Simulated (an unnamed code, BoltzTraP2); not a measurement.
# Band extrema and thermoelectric coefficients of Ba2SO (invented, CuAu-ordered zincblende type), part 2 of 3

Aim: where do the bands of Ba2SO (invented, CuAu-ordered zincblende type) have their extrema, how heavy are electrons and holes, and what Seebeck coefficient follows?

unnamed code; DFT PBE, scalar-relativistic, plane waves, PAW.

So far, gap on the ground-state mesh (eV): step 2 (a first look on a coarse mesh) 1.66; step 3 (relaxing cell and atoms) 2.17; step 4 (relaxing cell and atoms, k-mesh 6×6×4, smearing width 0.02 eV) 2.18. The relaxed cell has a = 4.560, c = 6.472 Å (conventional setting).

### Step 5. Tighter thresholds

The runs that follow take small differences, which need a base closer to rest than an ordinary relaxation gives.

Input file input.yaml:

```yaml
crystal:
  lattice:
    - [4.5599084232, 0.0, 0.0]
    - [0.0, 4.5599084232, 0.0]
    - [0.0, 0.0, 6.4720127797]
  atoms:
    - { symbol: O, position: [0.0, 0.0, 0.0] }
    - { symbol: S, position: [0.5, 0.5, 0.5] }
    - { symbol: Ba, position: [0.0, 0.5, 0.2012506681] }
    - { symbol: Ba, position: [0.5, 0.0, 0.7987493319] }
kpoints:
  mp_grid: { grid: [6, 6, 4] }
hamiltonian:
  xc: pbe
scf:
  occupations: { method: fixed }
output:
  forces: true
  stress: true
  eigenvalues: true
relax:
  adjacent_minimum: "off"
  f_tol: 0.001
  max_steps: 60
  cell: { stress_tol: 0.01 }
```

Launch:

```console
$ dft run input.yaml --threads 2 --pin off --max-ram 5120MiB --backend cpu --events-out ev --progress --plain --runs-dir out
```

Numbers of over 12 decimals in the logs are rounded to 6 here.

What it wrote:

```text
[...]
Crystal: 4 atoms, lattice volume = 134.571 Å³
Basis set: ecut = 420 eV, 2661 PW (Γ), exchange–correlation on 64×64×90 points (8 copies of the dense FFT grid, shifted against one another)
Bands: 20, of which v1, the nominal top of the filled ones, is band 16 counted from 1 (15 counted from 0)
Symmetry: 8 space group operations
[...]
k-points: 30 of 144 (time reversal used)
[...]
--- Relaxed structure (6 steps of the walk, 6 accepted, 1 SCFs on fresh bases) ---
[...]
cell:  # Å, volume = 134.5594 Å³
    - [4.570544, 0, 0]
    - [0, 4.570544, 0.0]
    - [0, 0.0, 6.441371]
  atoms:
    - { symbol: O, position: [0, 0, 0.0] }
    - { symbol: S, position: [0.5, 0.5, 0.500000] }
    - { symbol: Ba, position: [0, 0.5, 0.200867] }
    - { symbol: Ba, position: [0.5, 0, 0.799133] }
[key lines of the parts left out:]
SCF converged after 6 iterations
Free energy (F): -13374.680125 eV
Fermi energy:    4.659842 eV
P = ⅓ Tr σ = 0.0004 GPa (0.004 kbar)
```

It took 32 s on 2 threads of Arm Neoverse V2, shared host; peak memory 0.39 GiB.

Step by step:

| step | energy less that of the first step (eV) | largest force component (eV/Å) | pressure (GPa) | volume (Å³) |
| --- | --- | --- | --- | --- |
| 1 | 0.0000 | 0.0050 | 0.00 | 134.57 |
| 2 | 0.0000 | 0.0117 | -0.01 | 134.62 |
| 3 | 0.0000 | 0.0045 | 0.00 | 134.59 |
| 4 | -0.0001 | 0.0023 | 0.00 | 134.56 |
| 5 | -0.0001 | 0.0017 | 0.00 | 134.55 |
| 6 | -0.0001 | 0.0003 | 0.00 | 134.56 |
| 7* | -0.0001 | 0.0003 | 0.00 | 134.56 |

Relaxation steps marked * repeat the geometry before them on a plane-wave basis chosen anew for their cell, so energy and pressure can jump there.

Forces are held to the 8 operations that the run works with; a distortion that breaks them can't arise in this run.

| conventional cell, symmetrised | before | after | change |
| --- | --- | --- | --- |
| a (Å) | 4.560 | 4.571 | +0.2 % |
| b (Å) | 4.560 | 4.571 | +0.2 % |
| c (Å) | 6.472 | 6.441 | -0.5 % |
| volume (Å³/atom) | 33.64 | 33.64 | -0.0 % |

Final coordinates:

```xyz
4
Lattice="4.5705 0.0000 0.0000 0.0000 4.5705 0.0000 0.0000 0.0000 6.4414" Properties=species:S:1:pos:R:3 pbc="T T T"
O     0.0000    0.0000    0.0000
S     2.2853    2.2853    3.2207
Ba    0.0000    2.2853    1.2939
Ba    2.2853    0.0000    5.1475
```

Numbers from this step:

- free energy: -13374.6801 eV
- pressure: 4.38e-4 GPa
- gap on the ground-state mesh: 2.175 eV
- direct gap on the ground-state mesh: 2.212 eV

### Step 6. Band mesh and path

A mesh of 12×12×10 points at fixed density shows where the extrema lie and feeds the interpolation.

Input file input.yaml:

```yaml
crystal:
  lattice:
    - [4.5705443287, 0.0, 0.0]
    - [0.0, 4.5705443287, 0.0]
    - [0.0, 0.0, 6.4413707008]
  atoms:
    - { symbol: O, position: [0.0, 0.0, 0.0] }
    - { symbol: S, position: [0.5, 0.5, 0.5] }
    - { symbol: Ba, position: [0.0, 0.5, 0.2008673008] }
    - { symbol: Ba, position: [0.5, 0.0, 0.7991326992] }
kpoints:
  mp_grid: { grid: [6, 6, 4] }
  band_path:
    path:
      - [[0.0, 0.0, 0.0], [0.0, 0.5, 0.0], [0.5, 0.5, 0.0], [0.0, 0.0, 0.0], [0.0, 0.0, 0.5], [0.0, 0.5, 0.5], [0.5, 0.5, 0.5], [0.0, 0.0, 0.5]]
      - [[0.0, 0.5, 0.0], [0.0, 0.5, 0.5]]
      - [[0.5, 0.5, 0.0], [0.5, 0.5, 0.5]]
    npoints: 8
hamiltonian:
  xc: pbe
scf:
  occupations: { method: gaussian, width: 0.01 }
  n_extra_bands: 10
output:
  eigenvalues: true
  boltztrap: { nscf_kmesh: [12, 12, 10] }
checkpoint:
  read: start.run
  write: ck
  compress: false
  write_wavefunctions: false
  write_every: 100000
```

What it wrote:

```text
Warning: checkpoint.read: basis.xc_grid differs: saved 2, current 1 (points along each axis for each point of the dense box; where the key is left out runs that use forces, runs that use the stress, dielectric runs by a finite field, finite-displacement phonons, runs of phonons.displacement_patterns under a GGA or a meta-GGA, phonons by method: dfpt, dielectric runs by the response, runs on support functions, runs on [...]
[...]
Crystal: 4 atoms, lattice volume = 134.559 Å³
Basis set: ecut = 420 eV, 2653 PW (Γ)
Bands: 26, of which v1, the nominal top of the filled ones, is band 16 counted from 1 (15 counted from 0)
Symmetry: 8 space group operations
[...]
k-points: 30 of 144 (time reversal used)
[...]
SCF iter   2: F=-13374.680251 eV  HF=-13374.680251 eV  |F-HF|=2.06e-8  |Δ(HF+E_count)|=   6.51e-8  Δρ=1.02e-6  dr2=1.48e-9  ethr=1.40e-11  ⟨swp⟩=6.5  Hψ=3415  notcnv=0
SCF 1 converged in 2 iterations: F = -13374.680251 eV  dr2 = 1.48e-9
[...]
NSCF: frozen V_eff on 75 k-points
[...]
SCF converged after 2 iterations
Free energy (F): -13374.680251 eV
[...]
Internal energy: -13374.680251 eV  (E = F + TS)
E sigma→0 (E₀):  -13374.680251 eV
Fermi energy:    5.747543 eV
[...]
--- Band table (eV; the first three rows and the last of 30) ---
  k-point 0: bands = [... 12 lower, 3.7323, 3.7323, 4.6233, 4.6233, 6.8353, 8.0653, 8.9522, 10.1849, ... 6 higher]
  k-point 1: bands = [... 12 lower, 3.8373, 3.8373, 4.4822, 4.4822, 7.3496, 8.1369, 9.2316, 10.0838, ... 6 higher]
  k-point 2: bands = [... 12 lower, 4.0325, 4.0325, 4.2521, 4.2521, 8.0030, 8.4907, 9.0739, 9.5138, ... 6 higher]
  k-point 29: bands = [... 12 lower, 4.0158, 4.0158, 4.2676, 4.6598, 8.0415, 8.4877, 8.5659, 8.5659, ... 6 higher]
```

The job ended after 34 s (2 threads; peak memory 0.53 GiB).

Numbers from this step:

```yaml
free_energy: -13374.6803 eV
energy_per_atom: -3343.6701 eV
```

The electronic bands at the labelled points (eV, zero at the Fermi level of the run; v1 is the highest filled band, c1 the lowest empty one):

| point | v4 | v3 | v2 | v1 | c1 | c2 | c3 | c4 |
| --- | --- | --- | --- | --- | --- | --- | --- | --- |
| Γ | -2.02 | -2.02 | -1.12 | -1.12 | 1.09 | 2.32 | 3.21 | 4.44 |
| halfway | -1.94 | -1.88 | -1.36 | -1.27 | 1.66 | 2.84 | 3.29 | 3.58 |
| X | -1.83 | -1.67 | -1.67 | -1.46 | 2.28 | 3.22 | 3.53 | 3.70 |
| halfway | -1.73 | -1.59 | -1.33 | -1.25 | 2.19 | 3.03 | 3.12 | 3.74 |
| M | -1.45 | -1.31 | -1.31 | -1.09 | 2.32 | 2.65 | 3.35 | 3.35 |
| halfway | -1.84 | -1.65 | -1.43 | -1.26 | 1.92 | 3.08 | 3.15 | 3.38 |
| Γ | -2.02 | -2.02 | -1.12 | -1.12 | 1.09 | 2.32 | 3.21 | 4.44 |
| halfway | -1.91 | -1.91 | -1.26 | -1.26 | 1.60 | 2.39 | 3.48 | 4.34 |
| Z | -1.72 | -1.72 | -1.50 | -1.50 | 2.25 | 2.74 | 3.33 | 3.77 |
| halfway | -1.79 | -1.72 | -1.59 | -1.52 | 2.46 | 2.82 | 3.62 | 4.37 |
| R | -1.82 | -1.71 | -1.66 | -1.56 | 2.27 | 3.74 | 3.96 | 4.07 |
| halfway | -1.76 | -1.74 | -1.56 | -1.32 | 2.17 | 3.24 | 3.31 | 3.32 |
| A | -1.73 | -1.73 | -1.48 | -1.09 | 2.29 | 2.74 | 2.82 | 2.82 |
| halfway | -1.81 | -1.72 | -1.64 | -1.46 | 2.31 | 3.25 | 3.54 | 3.67 |
| Z | -1.72 | -1.72 | -1.50 | -1.50 | 2.25 | 2.74 | 3.33 | 3.77 |
| jump to X | -1.83 | -1.67 | -1.67 | -1.46 | 2.28 | 3.22 | 3.53 | 3.70 |
| halfway | -1.84 | -1.68 | -1.66 | -1.51 | 2.29 | 3.58 | 3.60 | 3.82 |
| R | -1.82 | -1.71 | -1.66 | -1.56 | 2.27 | 3.74 | 3.96 | 4.07 |
| jump to M | -1.45 | -1.31 | -1.31 | -1.09 | 2.32 | 2.65 | 3.35 | 3.35 |
| halfway | -1.47 | -1.44 | -1.44 | -1.09 | 2.31 | 2.69 | 3.07 | 3.07 |
| A | -1.73 | -1.73 | -1.48 | -1.09 | 2.29 | 2.74 | 2.82 | 2.82 |

On this path the gap is indirect, 2.17 eV, with the valence top between M and A and the conduction bottom at Γ. The least direct gap is 2.21 eV.

### Step 7. Locating the extrema

An extremum need not lie on a mesh point. Small steps around each candidate give slope and curvature, and a Newton step moves towards the true extremum.

input.yaml, the sections that differ from step 6:

```yaml
kpoints:
  mp_grid: { grid: [6, 6, 4] }
output:
  eigenvalues: true
  eigenstates:
    kpoints:
      - [-0.5, -0.5, 0.4]
      - [-0.464521959, -0.5, 0.4]
      - [-0.5, -0.464521959, 0.4]
      - [-0.5, -0.5, 0.45]
      - [-0.474913236, -0.474913236, 0.4]
      - [-0.474913236, -0.525086764, 0.4]
      - [-0.474913236, -0.5, 0.435355339]
      - [-0.474913236, -0.5, 0.364644661]
      - [-0.5, -0.474913236, 0.435355339]
      - [-0.5, -0.474913236, 0.364644661]
      - [-0.535478041, -0.5, 0.4]
      - [-0.5, -0.535478041, 0.4]
      - [-0.5, -0.5, 0.35]
      - [-0.525086764, -0.525086764, 0.4]
      - [-0.525086764, -0.474913236, 0.4]
      - [-0.525086764, -0.5, 0.364644661]
      - [-0.525086764, -0.5, 0.435355339]
      - [-0.5, -0.525086764, 0.364644661]
      - [-0.5, -0.525086764, 0.435355339]
# crystal, hamiltonian, scf, checkpoint: as in step 6
```

What it wrote:

```text
[...]
Crystal: 4 atoms, lattice volume = 134.559 Å³
Basis set: ecut = 420 eV, 2653 PW (Γ)
Bands: 26, of which v1, the nominal top of the filled ones, is band 16 counted from 1 (15 counted from 0)
Symmetry: 8 space group operations
[...]
k-points: 30 of 144 (time reversal used)
[...]
SCF iter   2: F=-13374.680251 eV  HF=-13374.680251 eV  |F-HF|=2.06e-8  |Δ(HF+E_count)|=   6.51e-8  Δρ=1.02e-6  dr2=1.48e-9  ethr=1.40e-11  ⟨swp⟩=6.5  Hψ=3415  notcnv=0
SCF 1 converged in 2 iterations: F = -13374.680251 eV  dr2 = 1.48e-9
[...]
SCF converged after 2 iterations
Free energy (F): -13374.680251 eV
[...]
Internal energy: -13374.680251 eV  (E = F + TS)
E sigma→0 (E₀):  -13374.680251 eV
Fermi energy:    5.747543 eV
[...]
--- Band table (eV; the first three rows and the last of 30) ---
  k-point 0: bands = [... 12 lower, 3.7323, 3.7323, 4.6233, 4.6233, 6.8353, 8.0653, 8.9522, 10.1849, ... 6 higher]
  k-point 1: bands = [... 12 lower, 3.8373, 3.8373, 4.4822, 4.4822, 7.3496, 8.1369, 9.2316, 10.0838, ... 6 higher]
  k-point 2: bands = [... 12 lower, 4.0325, 4.0325, 4.2521, 4.2521, 8.0030, 8.4907, 9.0739, 9.5138, ... 6 higher]
  k-point 29: bands = [... 12 lower, 4.0158, 4.0158, 4.2676, 4.6598, 8.0415, 8.4877, 8.5659, 8.5659, ... 6 higher]
```

The job ended after 7.6 s (2 threads; peak memory 0.37 GiB).

### Step 8. Effective masses

The curvature is taken from levels at small steps around each extremum, in 13 directions and at two step lengths.

input.yaml, the sections that differ from step 7:

```yaml
output:
  eigenvalues: true
  eigenstates:
    kpoints:
      - [0.0, 0.0, 0.0]
      - [0.005819398, 0.0, 0.0]
      - [0.0, 0.005819398, 0.0]
      - [0.0, 0.0, 0.008201408]
      - [0.004114936, 0.004114936, 0.0]
      - [0.004114936, -0.004114936, 0.0]
      - [0.004114936, 0.0, 0.005799271]
      - [0.004114936, 0.0, -0.005799271]
      [... 151 more points cut here ...]
# crystal, kpoints, hamiltonian, scf, checkpoint: as in step 7
```

What it wrote:

```text
[...]
Crystal: 4 atoms, lattice volume = 134.559 Å³
Basis set: ecut = 420 eV, 2653 PW (Γ)
Bands: 26, of which v1, the nominal top of the filled ones, is band 16 counted from 1 (15 counted from 0)
Symmetry: 8 space group operations
[...]
k-points: 30 of 144 (time reversal used)
[...]
SCF iter   2: F=-13374.680251 eV  HF=-13374.680251 eV  |F-HF|=2.06e-8  |Δ(HF+E_count)|=   6.51e-8  Δρ=1.02e-6  dr2=1.48e-9  ethr=1.40e-11  ⟨swp⟩=6.5  Hψ=3415  notcnv=0
SCF 1 converged in 2 iterations: F = -13374.680251 eV  dr2 = 1.48e-9
[...]
SCF converged after 2 iterations
Free energy (F): -13374.680251 eV
[...]
Internal energy: -13374.680251 eV  (E = F + TS)
E sigma→0 (E₀):  -13374.680251 eV
Fermi energy:    5.747543 eV
[...]
--- Band table (eV; the first three rows and the last of 30) ---
  k-point 0: bands = [... 12 lower, 3.7323, 3.7323, 4.6233, 4.6233, 6.8353, 8.0653, 8.9522, 10.1849, ... 6 higher]
  k-point 1: bands = [... 12 lower, 3.8373, 3.8373, 4.4822, 4.4822, 7.3496, 8.1369, 9.2316, 10.0838, ... 6 higher]
  k-point 2: bands = [... 12 lower, 4.0325, 4.0325, 4.2521, 4.2521, 8.0030, 8.4907, 9.0739, 9.5138, ... 6 higher]
  k-point 29: bands = [... 12 lower, 4.0158, 4.0158, 4.2676, 4.6598, 8.0415, 8.4877, 8.5659, 8.5659, ... 6 higher]
```

Elapsed: 29 s, on 2 threads; peak memory 0.51 GiB.

This step gave:

```yaml
gap: 2.175 eV
least_direct_gap_at_the_extrema: 2.212 eV
```

Principal masses from central differences at 0.008 and 0.03 1/Å; none where several bands meet, where no mass tensor could be fitted or where the gap at the point is too small for a parabola. Band extrema:

| band | point | k1 | k2 | k3 | valleys in the zone | degeneracy | E - E_VBM (eV) | direct gap there (eV) | m1 (m_e) | m2 (m_e) | m3 (m_e) | DOS mass of one valley (m_e) | conductivity mass (m_e) | non-parabolicity (1/eV) |
| --- | --- | --- | --- | --- | --- | --- | --- | --- | --- | --- | --- | --- | --- | --- |
| conduction | Γ | 0 | 0 | 0 | 1 | 1 | 2.175 | 2.212 | 0.38 | 0.486 | 0.486 | 0.448 | 0.445 | - |
| valence | (-0.5,-0.5,0.4) | -0.5 | -0.5 | 0.4021 | 2 | 1 | 0 | 3.384 | - | - | - | - | - | - |
| valence | M | -0.5 | -0.5 | 0 | 1 | 1 | -9.00e-4 | 3.411 | - | - | - | - | - | - |

Cartesian directions of the cell. Directional masses, by row:

| band | point | branch from the edge | offset from the edge (eV) | m along 100 (m_e) | m along 010 (m_e) | m along 001 (m_e) | m along 110 (m_e) | m along 101 (m_e) | m along 011 (m_e) | m along 111 (m_e) |
| --- | --- | --- | --- | --- | --- | --- | --- | --- | --- | --- |
| conduction | Γ | 1 | 0 | 0.486 | 0.486 | 0.38 | 0.486 | 0.426 | 0.426 | 0.445 |
| valence | (-0.5,-0.5,0.4) | 1 | 0 | 1.61 | 1.61 | - | 1.62 | 3.32 | 3.32 | 2.49 |
| valence | M | 1 | 0 | 8.2 | 8.2 | - | 8.21 | 16.3 | 16.3 | 12.2 |

The refined gap is 2.175 eV, within a few meV of the value on the ground-state mesh. Spin–orbit coupling is left out, and with these heavy atoms it can move the edges and change the masses.

[end of part 2 of 3]

[Launcher and loader lines and one remark on files are left out of these logs.]

[Logs are printed without paths, hosts, clocks, repeated set-up lines and the standing remarks that a program may print on its own settings, such as how far it seeks lower states.]

[Hosts, paths, dates, database ids (printed as entryN), source tags and the programs' standing remarks are cut or masked in the printed files.]
